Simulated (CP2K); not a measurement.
Consider isocyanoethylene at its PBE geometry (Å).

```xyz
7

C     0.2673   -0.1703    2.5037
N     0.1879    0.0876    1.3485
C     0.1161    0.4553    0.0188
C    -0.2174   -0.3944   -0.9601
H     0.3554    1.5028   -0.1669
H    -0.2560   -0.0442   -1.9892
H    -0.4533   -1.4368   -0.7547
```

Method: CP2K XAS_TDP, all-electron GAPW, PBEh(45%), aug-cc-pVDZ, TDA, GW2X-corrected core level, no relativity.

Q: Where do the N K-edge lines lie, and how strong are they?

Leading lines: N2 401.93 eV. The leading line of an atom is its first one with 35 % of the strongest within 2.5 eV of its lowest line over the strength cut. Core ionisation energies at this level: N2 406.99 eV.

The first six lines of each atom with a strength over 0.0015:

| atom | energy (eV) | states | strength, one atom | above the computed threshold |
| --- | --- | --- | --- | --- |
| N2 (bonded to 2 C) | 401.93 | 1 | 0.0228 |  |
|  | 402.19 | 1 | 0.0395 |  |
|  | 404.43 | 1 | 0.0250 |  |
|  | 406.86 | 2 | 0.0101 |  |
|  | 407.77 | 1 | 0.0023 | yes |
|  | 407.97 | 1 | 0.0032 | yes |

Lines are vertical, at one geometry, with no vibrational structure. GW2X ionisation energies and lines can be off by 1 to 2 eV either way, and a good line position may hide errors that cancel. These values hold no scalar relativity, about 0.2 eV for N 1s. Rydberg lines, and the discretised continuum above threshold, depend on the basis and the box.

Cost of the run (CP2K, core-level spectrum, PBEh(45%), all-electron, C3H3N, 7 atoms, basis aug-cc-pVDZ): 12 s of wall time on 2 threads of Arm Neoverse V2, shared host.

[Banner, clock and machine lines of the logs are left out without a mark of their own.]

[Logs are printed without paths, hosts, clocks, repeated set-up lines and the standing remarks that a program may print on its own settings, such as how far it seeks lower states.]

[Hosts, paths, dates, database ids (printed as entryN), source tags and the programs' standing remarks are cut or masked in the printed files.]
